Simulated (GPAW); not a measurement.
# C2 in line between two Ti chains: current against bias, fitted and tested on a withheld row

System: C2 in line between two Ti chains, 16 Ti and 2 C in the cell. Cell as run: a = 9.000, b = 9.000, c = 39.138 Å, angles 90.0, 90.0, 90.0°, 18 atoms. From the study “Ballistic transport through C2 in line between two Ti chains, from relaxation to T(E)”.

Method: GPAW LCAO, PAW setups; relaxation of the junction within the symmetry of its start, lead ends held; GPAW LCAO, PAW setups; Landauer transmission from Green's functions with principal layers (ASE), zero bias (GPAW 26.7.0). Settings shared by all rows: DZP basis, PBE, grid spacing 0.2 Å, smearing width 0.1 eV, energies (-2, 2, 0.025) eV, broadening 0.0001 eV, 1×1×2 SCF mesh, 10 k-points along the leads, period 11.5 Å, temperature 300 K. The leads kept an estimated spacing and the cell its length, so the junction may be under some tension or compression. The geometry comes from the orbital basis, which tends to overbind, and kept the symmetry of the start, so a structure of lower symmetry may lie lower. The run had no spin polarisation, so a magnetic state, which chains and small molecules with open shells often have, wasn't tested. The currents use the zero-bias T(E) throughout, which holds only while the bias is small against the distance to the nearest feature.

Current through one cell, from the zero-bias transmission. not self-consistent under bias; the bias window is split evenly.

The table, with one value held back:

```
bias (V)  current (μA)
     0.1          1.82
     0.2          3.63
     0.5          8.83
       1         16.73
     1.5             ?
       2         37.14
```

Q: Choose a law, fit it, and give the withheld current (bias = 1.5 V).

**Law.** With a transmission fixed at zero bias and a window split evenly, the current is odd in the bias: the first term is the conductance and the next ones follow the change of the transmission across the window. In symbols, I = c1 V + c3 V³ + c5 V⁵, with current in μA.

**Fit.** Least squares on 5 rows gives c1 = 18.1306, c3 = -1.9064 and c5 = 0.50408.

```
bias (V)  computed     fit  computed − fit
     0.1      1.82   1.811           0.009
     0.2      3.63   3.611           0.019
     0.5      8.83   8.843          -0.013
       1     16.73  16.728           0.002
       2     37.14  37.141          -0.001
```

In this fit the linear term is a conductance of 0.234 G₀ (G₀ = 77.48 μS).

**Prediction.** At bias = 1.5 V the law predicts 24.590 μA. The computed value is 25.12 μA, 0.530 above the prediction (2.2 % of it). The row lies between fitted rows, so this is an interpolation. The miss is 48 times the rms residual of the fit, 0.011.

So the prediction fails: the law follows the fitted rows but not this one.

Measured cost: 5 min on 1 thread of Arm Neoverse V1, shared host (GPAW, transmission, PBE, LCAO, Ti8C, 18 atoms, k-mesh 1×1×2, basis dzp, transverse mesh 1×1).

[Logs are printed without paths, hosts, clocks, repeated set-up lines and the standing remarks that a program may print on its own settings, such as how far it seeks lower states.]

[Hosts, paths, dates, database ids (printed as entryN), source tags and the programs' standing remarks are cut or masked in the printed files.]
